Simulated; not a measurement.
## Al(111) + 1 ML N (top) / vacuum / Al(111): current against voltage

How does Al(111) + 1 ML N (top) / vacuum / Al(111) conduct as the bias rises, and where does the voltage fall?

Method: plane-wave DFT, PBE, PAW files; relaxation of a short slab with its outermost layers held, in the first sound run; inputs show where later runs differ.

### Step 1. The structure

The cell holds 9 atoms: 8 Al and 1 N. Cell: a = 2.862 Å, b = 2.862 Å, c = 35.704 Å, α = 90.0°, β = 90.0°, γ = 120.0°. It derives from Al. Vacuum lies along c.

### Step 2. Relaxing the junction's middle

The distances at the junction aren't known in advance. A short slab of four layers a side finds them cheaply; its lowest layers are held, and so are the top ones, which fixes the distance between the electrodes.

o

input.yaml reads:

```yaml
crystal:
  lattice:
    - [2.862347037, 0.0, 0.0]
    - [-1.4311735185, 2.4788652485, 0.0]
    - [0.0, 0.0, 35.7037529335]
  atoms:
    - { symbol: Al, position: [0.0, 0.0, 0.1680495608] }
    - { symbol: Al, position: [0.3333333333, 0.6666666667, 0.2335075695] }
    - { symbol: Al, position: [0.6666666667, 0.3333333333, 0.2989655782] }
    - { symbol: Al, position: [0.0, 0.0, 0.3644235868] }
    - { symbol: "N", position: [0.0, 0.0, 0.4255144621] }
    - { symbol: Al, position: [0.0, 0.0, 0.5515516328] }
    - { symbol: Al, position: [0.3333333333, 0.6666666667, 0.6170096414] }
    - { symbol: Al, position: [0.6666666667, 0.3333333333, 0.6824676501] }
    - { symbol: Al, position: [0.0, 0.0, 0.7479256588] }
kpoints:
  mp_grid: { grid: [10, 10, 1] }
hamiltonian:
  xc: pbe
scf:
  occupations: { method: fermi_dirac, width: 0.1 }
relax:
  f_tol: 0.03
  max_steps: 80
  constraints: [{ sites: [0, 1, 8, 7] }]
output:
  write_potential: true
  write_density: true
  volumetric_format: npy
```

On the command line:

```console
$ dft run input.yaml --threads 8 --pin off --max-ram 14336MiB --backend cpu --events-out ev --progress --plain --runs-dir out
```

Numbers of over 12 decimals in the logs are rounded to 6 here.

Output:

```text
Engine: dft, aarch64-unknown-linux-gnu
Pseudopotentials: kind: paw
Pseudopotential: Al, paw, valence charge 3, recommended cutoff 420 eV (normal), Al.paw
Pseudopotential: N, paw, valence charge 5, recommended cutoff 420 eV (normal), N.paw
Functional definition: PBE
  parameter kappa = 0.804
  parameter beta = 0.066725
  exchange = pbe_x(kappa = kappa, mu = beta*pi^2/3)
  correlation = pbe_c(beta = beta)
Crystal: 9 atoms, lattice volume = 253.331 Å³
Basis set: ecut = 420 eV, 4967 PW (Γ), exchange–correlation on 40×40×480 points (8 copies of the dense FFT grid, shifted against one another)
Bands: 24, of which v1, the nominal top of the filled ones, is band 15 counted from 1 (14 counted from 0)
Symmetry: 6 space group operations
Space group: P3m1 (ITA 156), of the structure as read, at distance tolerance 6.3e-5 Å
k-points: 14 of 100 (time reversal used)
Non-local potential: Al, projectors of the file, l = 0: 2, l = 1: 2, l = 2: 1
Non-local potential: N, projectors of the file, l = 0: 2, l = 1: 2, l = 2: 1
PAW form: soft (Blöchl's): semilocal exchange-correlation on the pseudo side does not see the compensation charge
PAW one-centre angular grid: Al, 110 points (default); XC on 64 Gauss nodes
PAW one-centre angular grid: N, 110 points (default); XC on 64 Gauss nodes
Initial density: superposition of atomic densities (neutral atoms: chi_scale 0, normalization atom), corrected by the library's trained network
Initial wavefunctions: pseudopotential atomic-orbital guess
Functional: x = pbe(κ = 0.804, μ = 0.219515), c = pbe(β = 0.066725)
SCF iter   1: F=—  HF=-4681.347668 eV  |F-HF|=—  |Δ(HF+E_count)|=         —  Δρ=5.45e-2  dr2=2.89e2  ethr=1.77e-3  ⟨swp⟩=10.2  Hψ=2337  notcnv=0  defer=4
preconditioner: auto → LDOS  [metal: Δε(μ)=0.019 eV  Ē_g=6.958 eV  σ=0.100 eV  W_gap=0.05  n_scr=20 (ndim 8)  ℏωp=12.6 eV  f_vac=0.313  D(μ)=4.71/eV (n_scr^D=20)  β→1.0]
SCF iter   2: F=—  HF=-4678.585055 eV  |F-HF|=—  |Δ(HF+E_count)|=    2.76e0  Δρ=9.16e-3  dr2=1.96e0  ethr=1.77e-3  ⟨swp⟩=3.5  Hψ=687  notcnv=0  defer=14
SCF iter   3: F=—  HF=-4678.700707 eV  |F-HF|=—  |Δ(HF+E_count)|=   1.16e-1  Δρ=2.20e-3  dr2=1.72e-2  ethr=1.77e-3  ⟨swp⟩=2.7  Hψ=546  notcnv=0  defer=11
SCF iter   4: F=—  HF=-4678.701738 eV  |F-HF|=—  |Δ(HF+E_count)|=   1.03e-3  Δρ=3.80e-4  dr2=6.16e-4  ethr=5.92e-5  ⟨swp⟩=2.6  Hψ=549  notcnv=0  defer=12
SCF iter   5: F=—  HF=-4678.701893 eV  |F-HF|=—  |Δ(HF+E_count)|=   1.56e-4  Δρ=8.50e-5  dr2=7.58e-5  ethr=2.12e-6  ⟨swp⟩=2.2  Hψ=516  notcnv=0  defer=12
SCF iter   6: F=-4678.701891 eV  HF=-4678.701891 eV  |F-HF|=2.97e-7  |Δ(HF+E_count)|=   2.62e-6  Δρ=2.40e-5  dr2=2.86e-6  ethr=7.76e-8  ⟨swp⟩=12.2  Hψ=3072  notcnv=0
SCF 1 converged in 6 iterations: F = -4678.701891 eV  dr2 = 2.86e-6
  Residual-converged pass: ⟨swp⟩=1.0  Hψ=392  notcnv=0  max |occ|·‖R‖ = 7.0e-9 eV (tolerance 1.0e-8 eV)  dr2=2.86e-6  dr2_onsite=1.95e-8  max |Δocc| = 7.1e-11
  greatest PAW one-centre occupation: 0.850 electrons in one spin orbital (limit 2), on the N atom at site 4 (counted from 0), in its partial waves of l = 0
relax step   1: F+E_penalty+E_count = -4678.70189056 eV  Δ(F+E_penalty+E_count) = +0.000e0 eV  max|allowed force component| = 2.364e0 eV/Å  Δτ_max = 0.0000 Å  (6 SCF iters, dr2 threshold 2.25e-5 eV, accepted)
Initial density: handed on by an earlier stage of this run
Initial wavefunctions: those handed on with the density
SCF iter   1: F=—  HF=-4679.339424 eV  |F-HF|=—  |Δ(HF+E_count)|=         —  Δρ=2.20e-2  dr2=9.57e0  ethr=3.10e-3  ⟨swp⟩=5.4  Hψ=1289  notcnv=0  defer=3
preconditioner: auto → LDOS  [metal: Δε(μ)=0.031 eV  Ē_g=6.855 eV  σ=0.100 eV  W_gap=0.08  n_scr=20 (ndim 8)  ℏωp=12.6 eV  f_vac=0.294  D(μ)=4.43/eV (n_scr^D=20)  β→1.0]
SCF iter   2: F=—  HF=-4679.162924 eV  |F-HF|=—  |Δ(HF+E_count)|=   1.77e-1  Δρ=2.96e-3  dr2=1.13e-1  ethr=3.10e-3  ⟨swp⟩=1.5  Hψ=481  notcnv=0  defer=10
SCF iter   3: F=—  HF=-4679.176220 eV  |F-HF|=—  |Δ(HF+E_count)|=   1.33e-2  Δρ=1.39e-3  dr2=2.14e-2  ethr=3.89e-4  ⟨swp⟩=2.4  Hψ=506  notcnv=0  defer=13
SCF iter   4: F=—  HF=-4679.175157 eV  |F-HF|=—  |Δ(HF+E_count)|=   1.06e-3  Δρ=4.05e-4  dr2=2.09e-3  ethr=7.38e-5  ⟨swp⟩=1.6  Hψ=406  notcnv=0  defer=11
SCF iter   5: F=-4679.175218 eV  HF=-4679.175234 eV  |F-HF|=1.66e-5  |Δ(HF+E_count)|=   7.68e-5  Δρ=6.48e-5  dr2=2.38e-5  ethr=3.45e-7  ⟨swp⟩=12.4  Hψ=3386  notcnv=0
SCF 2 converged in 5 iterations: F = -4679.175218 eV  dr2 = 2.38e-5
  Residual-converged pass: ⟨swp⟩=1.1  Hψ=394  notcnv=0  max |occ|·‖R‖ = 6.9e-9 eV (tolerance 1.0e-8 eV)  dr2=2.38e-5  dr2_onsite=1.95e-7  max |Δocc| = 1.3e-10
  greatest PAW one-centre occupation: 0.848 electrons in one spin orbital (limit 2), on the N atom at site 4 (counted from 0), in its partial waves of l = 0
relax step   2: F+E_penalty+E_count = -4679.17521755 eV  Δ(F+E_penalty+E_count) = -4.733e-1 eV  max|allowed force component| = 1.236e0 eV/Å  Δτ_max = 0.1570 Å  (5 SCF iters, dr2 threshold 1.00e-4 eV, accepted)
SCF iter   1: F=—  HF=-4679.390830 eV  |F-HF|=—  |Δ(HF+E_count)|=         —  Δρ=2.42e-2  dr2=1.05e1  ethr=3.10e-3  ⟨swp⟩=3.6  Hψ=1014  notcnv=0  defer=12
preconditioner: auto → LDOS  [metal: Δε(μ)=0.156 eV  Ē_g=6.940 eV  σ=0.100 eV  W_gap=0.34  n_scr=20 (ndim 8)  ℏωp=12.6 eV  f_vac=0.307  D(μ)=4.22/eV (n_scr^D=18)  β→1.0]
SCF iter   2: F=—  HF=-4679.199061 eV  |F-HF|=—  |Δ(HF+E_count)|=   1.92e-1  Δρ=4.05e-3  dr2=1.63e-1  ethr=3.10e-3  ⟨swp⟩=2.0  Hψ=506  notcnv=0  defer=13
SCF iter   3: F=—  HF=-4679.212179 eV  |F-HF|=—  |Δ(HF+E_count)|=   1.31e-2  Δρ=1.61e-3  dr2=3.04e-2  ethr=5.63e-4  ⟨swp⟩=2.4  Hψ=500  notcnv=0  defer=13
SCF iter   4: F=—  HF=-4679.211419 eV  |F-HF|=—  |Δ(HF+E_count)|=   7.60e-4  Δρ=5.04e-4  dr2=4.13e-3  ethr=1.05e-4  ⟨swp⟩=1.8  Hψ=378  notcnv=0  defer=13
SCF iter   5: F=-4679.211274 eV  HF=-4679.211322 eV  |F-HF|=4.81e-5  |Δ(HF+E_count)|=   9.74e-5  Δρ=8.90e-5  dr2=6.23e-5  ethr=3.29e-7  ⟨swp⟩=12.3  Hψ=3390  notcnv=0
SCF 3 converged in 5 iterations: F = -4679.211274 eV  dr2 = 6.23e-5
  Residual-converged pass: ⟨swp⟩=1.2  Hψ=397  notcnv=0  max |occ|·‖R‖ = 7.1e-9 eV (tolerance 1.0e-8 eV)  dr2=6.23e-5  dr2_onsite=4.23e-7  max |Δocc| = 1.3e-10
  greatest PAW one-centre occupation: 0.849 electrons in one spin orbital (limit 2), on the N atom at site 4 (counted from 0), in its partial waves of l = 0
relax step   3: F+E_penalty+E_count = -4679.21127370 eV  Δ(F+E_penalty+E_count) = -3.606e-2 eV  max|allowed force component| = 1.385e0 eV/Å  Δτ_max = 0.1939 Å  (5 SCF iters, dr2 threshold 9.55e-5 eV, accepted)
[...]
relax step   4: F+E_penalty+E_count = -4679.25626587 eV  Δ(F+E_penalty+E_count) = -4.499e-2 eV  max|allowed force component| = 1.123e-1 eV/Å  Δτ_max = 0.1000 Å  (5 SCF iters, dr2 threshold 1.00e-4 eV, accepted)
SCF iter   1: F=—  HF=-4679.257490 eV  |F-HF|=—  |Δ(HF+E_count)|=         —  Δρ=1.19e-3  dr2=2.68e-2  ethr=1.80e-3  ⟨swp⟩=2.0  Hψ=629  notcnv=0  defer=12
preconditioner: auto → LDOS  [metal: Δε(μ)=0.105 eV  Ē_g=6.866 eV  σ=0.100 eV  W_gap=0.25  n_scr=20 (ndim 8)  ℏωp=12.6 eV  f_vac=0.312  D(μ)=4.48/eV (n_scr^D=20)  β→1.0]
SCF iter   2: F=—  HF=-4679.257050 eV  |F-HF|=—  |Δ(HF+E_count)|=   4.40e-4  Δρ=1.44e-4  dr2=1.07e-4  ethr=9.23e-5  ⟨swp⟩=1.2  Hψ=460  notcnv=0  defer=12
SCF iter   3: F=—  HF=-4679.257086 eV  |F-HF|=—  |Δ(HF+E_count)|=   3.56e-5  Δρ=5.97e-5  dr2=4.03e-5  ethr=3.70e-7  ⟨swp⟩=2.4  Hψ=638  notcnv=0  defer=12
SCF iter   4: F=—  HF=-4679.256963 eV  |F-HF|=—  |Δ(HF+E_count)|=   1.22e-4  Δρ=1.60e-5  dr2=2.17e-6  ethr=1.39e-7  ⟨swp⟩=2.0  Hψ=485  notcnv=0  defer=12
SCF iter   5: F=—  HF=-4679.256964 eV  |F-HF|=—  |Δ(HF+E_count)|=   1.20e-6  Δρ=4.56e-6  dr2=1.91e-7  ethr=7.48e-9  ⟨swp⟩=2.0  Hψ=469  notcnv=0  defer=12
SCF iter   6: F=-4679.256964 eV  HF=-4679.256964 eV  |F-HF|=1.03e-8  |Δ(HF+E_count)|=   3.70e-8  Δρ=1.28e-6  dr2=1.49e-8  ethr=3.45e-10  ⟨swp⟩=9.6  Hψ=2182  notcnv=0
SCF 5 converged in 6 iterations: F = -4679.256964 eV  dr2 = 1.49e-8
relax step   5: F+E_penalty+E_count = -4679.25696448 eV  Δ(F+E_penalty+E_count) = -6.986e-4 eV  max|allowed force component| = 1.175e-2 eV/Å  Δτ_max = 0.0116 Å  (6 SCF iters, accepted)
NSCF: frozen V_eff on 14 k-points
the band table was solved once a step of the walk had ended and its energy, with any forces and stress, was formed, with the checks that follow a solve (2471 applications of the Hamiltonian). They found nothing against the state; the energy, forces and stress were not computed again (output.eigenvalues in the input reference)
WARN: The output density's exchange-correlation potential varies sharply where the density is thin. Do not read a vacuum level from v_tot or v_xc, or from such a field of the output density. On a cell that repeats whose density bears no net charge and no dipole along the vacuum's axis use v_es (v_loc + v_h of the components); under efield.dipole_correction with no amplitude use v_es + v_field, which holds any externa [...]
SCF converged after 6 iterations
Free energy (F): -4679.256964 eV
Harris-Foulkes:  -4679.256964 eV  (|F-HF|=1.03e-8)
Internal energy: -4679.109566 eV  (E = F + TS)
E sigma→0 (E₀):  -4679.183265 eV
Entropy (-TS):   -0.147399 eV (-16.378 meV/atom)
Fermi energy:    2.406951 eV
--- Per-component energies (eV) ---
  E_band       = -60.688116
  E_kinetic    = 294.515992
  E_local      = -8345.273183  (includes V_loc(G=0)·N_el)
  E_nonlocal   = 130.696005
  E_hartree    = 4101.725645
  E_xc         = -370.389238
  E_vxc        = -297.709201  (∫ρ·V_xc dr)
  E_paw        = -3864.129488  (= ΣΔE_a)
  E_vpaw       = -46.359991  (= ΣTr[D̂ρ^β])
  E_aug_tail   = 0.000064  (compensation charges beyond the density's cutoff)
  E_ewald      = 3373.744639
  E_smearing   = -0.147399  (= −TS)
  E_closure    = 0.000000  (closes the sum)
  Σ components = -4679.256964   (vs F -4679.256964, Δ=0.00e0)
--- Forces (eV/Å), atoms counted from 1 ---
  atom   1  Al    -0.00000000     0.00000000    -0.08955721
  atom   2  Al     0.00000000     0.00000000     0.17184125
  atom   3  Al     0.00000000    -0.00000000    -0.00299645
  atom   4  Al     0.00000000    -0.00000000     0.01086078
  atom   5  N      0.00000000    -0.00000000    -0.01174993
  atom   6  Al    -0.00000000     0.00000000    -0.00029967
  atom   7  Al    -0.00000000     0.00000000     0.00247079
  atom   8  Al    -0.00000000    -0.00000000    -0.17521395
  atom   9  Al     0.00000000    -0.00000000     0.09458516
  max |Σ_I F_I| component: 5.92e-5 eV/Å
--- Band table (eV; the first three rows and the last of 14) ---
  k-point 0: bands = [... 11 lower, 1.1801, 1.8269, 3.6313, 3.6313, 3.7108, 4.5921, 5.9151, 6.2152, ... 5 higher]
  k-point 1: bands = [... 11 lower, 1.3249, 2.0493, 3.0969, 3.5466, 4.0163, 4.8102, 6.1514, 6.4489, ... 5 higher]
  k-point 2: bands = [... 11 lower, 1.5267, 2.3300, 2.7044, 3.3324, 4.5436, 5.3742, 6.4285, 6.5336, ... 5 higher]
  k-point 13: bands = [... 11 lower, 0.5760, 0.7123, 1.1387, 1.3293, 1.3384, 1.5502, 1.7091, 2.3663, ... 5 higher]
--- Relaxed structure (5 steps of the walk, 5 accepted, 0 SCFs on fresh bases) ---
  F+E_penalty+E_count = -4679.25696448 eV   max|allowed force component| = 1.175e-2 eV/Å
  atoms:
    - { symbol: Al, position: [0.0, 0.0, 0.168050] }
    - { symbol: Al, position: [0.333333, 0.666667, 0.233508] }
    - { symbol: Al, position: [0.666667, 0.333333, 0.300337] }
    - { symbol: Al, position: [2.449012361498501e-19, 0, 0.364954] }
    - { symbol: N, position: [-4.23761320458167e-18, 0, 0.416335] }
    - { symbol: Al, position: [-1.6922788454257387e-18, 0, 0.547886] }
    - { symbol: Al, position: [0.333333, 0.666667, 0.615583] }
    - { symbol: Al, position: [0.666667, 0.333333, 0.682468] }
    - { symbol: Al, position: [0.0, 0.0, 0.747926] }
```

It took 5.6 s on 8 threads of Arm Neoverse V1, shared host; peak memory 0.64 GiB.

This run has no spin polarisation although its electron count is odd.

Relaxation path:

| step | energy less that of the first step (eV) | largest force component (eV/Å) |
| --- | --- | --- |
| 1 | 0.0000 | 2.3645 |
| 2 | -0.4733 | 1.2363 |
| 3 | -0.5094 | 1.3853 |
| 4 | -0.5544 | 0.1123 |
| 5 | -0.5551 | 0.0118 |

The run keeps the 6 symmetry operations that it works with, so distortions that break them were not tested.

The atoms that moved most (Å):

| atom | dx | dy | dz | length |
| --- | --- | --- | --- | --- |
| N5 | 0.000 | 0.000 | -0.328 | 0.328 |
| Al6 | 0.000 | 0.000 | -0.131 | 0.131 |
| Al7 | 0.000 | 0.000 | -0.051 | 0.051 |
| Al3 | 0.000 | 0.000 | 0.049 | 0.049 |
| Al4 | 0.000 | 0.000 | 0.019 | 0.019 |

This step gave:

```
free energy             : -4679.2570 eV
energy at zero smearing : -4679.1833 eV
Fermi energy            : 2.407 eV
```

The largest force component on a free atom ends at 0.012 eV/Å, under the tolerance of 0.03, after 5 steps.

[end of part 1 of 2]

[Logs are printed without paths, hosts, clocks, repeated set-up lines and the standing remarks that a program may print on its own settings, such as how far it seeks lower states.]

[Hosts, paths, dates, database ids (printed as entryN), source tags and the programs' standing remarks are cut or masked in the printed files.]
